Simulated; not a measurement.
Records of electronic-structure calculations.

## (14,0) carbon nanotube bundle (112 atoms): a short ab initio trajectory

The cell holds 112 atoms: 112 C. Its edges and angles: a = 14.263 Å, b = 14.263 Å, c = 8.371 Å, α = 90.0°, β = 90.0°, γ = 120.0°. It derives from C (graphene). graphene sheet (a = 2.46 A) rolled into an (14,0) tube of diameter 10.96 A, 2 periods, hexagonal bundle with 3.3 A between walls; minimised with a classical potential (cell length normal to the plane free). The structure's axis is c.

```
method                                                       : Kohn-Sham DFT, PBE+D4, PAW (set soft_2), plane waves
program                                                      : unnamed code
settings of one run                                          : cutoff 420 eV, 1×1×2 k-mesh, Fermi-Dirac occupations, smearing width 0.05 eV, threads 4, repeats 1×1×1
cost                                                         : 4 runs, 12 min in all on 4 threads of Arm Neoverse V2, shared host (the runs of this entry)
notes                                                        : The program’s warnings: xc potential rough in thin density. The run spans 0.08 ps, too short for its means to be equilibrium values. The pressure of a single frame lacks the kinetic term, about 0.34 GPa here.
mean temperature, second half                                : 322.7 K
temperature swing, second half                               : 28.73 K
slope of the conserved energy against time, by least squares : 0.455 meV/atom/ps
free energy per atom                                         : -250.9501 eV/atom
density                                                      : 1.515 g/cm³
pressure                                                     : -0.3937 GPa
r.m.s. force component                                       : 0.9647 eV/Å
spacing of highest filled and lowest empty level             : 0.4547 eV
wall time of the 3 DFT runs                                  : 12 min
```

Over the second half of 84 fs the temperature averages 323 K with swings of 29 K r.m.s. The conserved energy stays within 0.70 meV/atom, peak to peak. The mean temperature of 323 K lies well off the 600 K of the input: without a thermostat, part of the starting kinetic energy flows into potential energy (about half from a start near a minimum).

[Logs are printed without paths, hosts, clocks, repeated set-up lines and the standing remarks that a program may print on its own settings, such as how far it seeks lower states.]

[Hosts, paths, dates, database ids (printed as entryN), source tags and the programs' standing remarks are cut or masked in the printed files.]
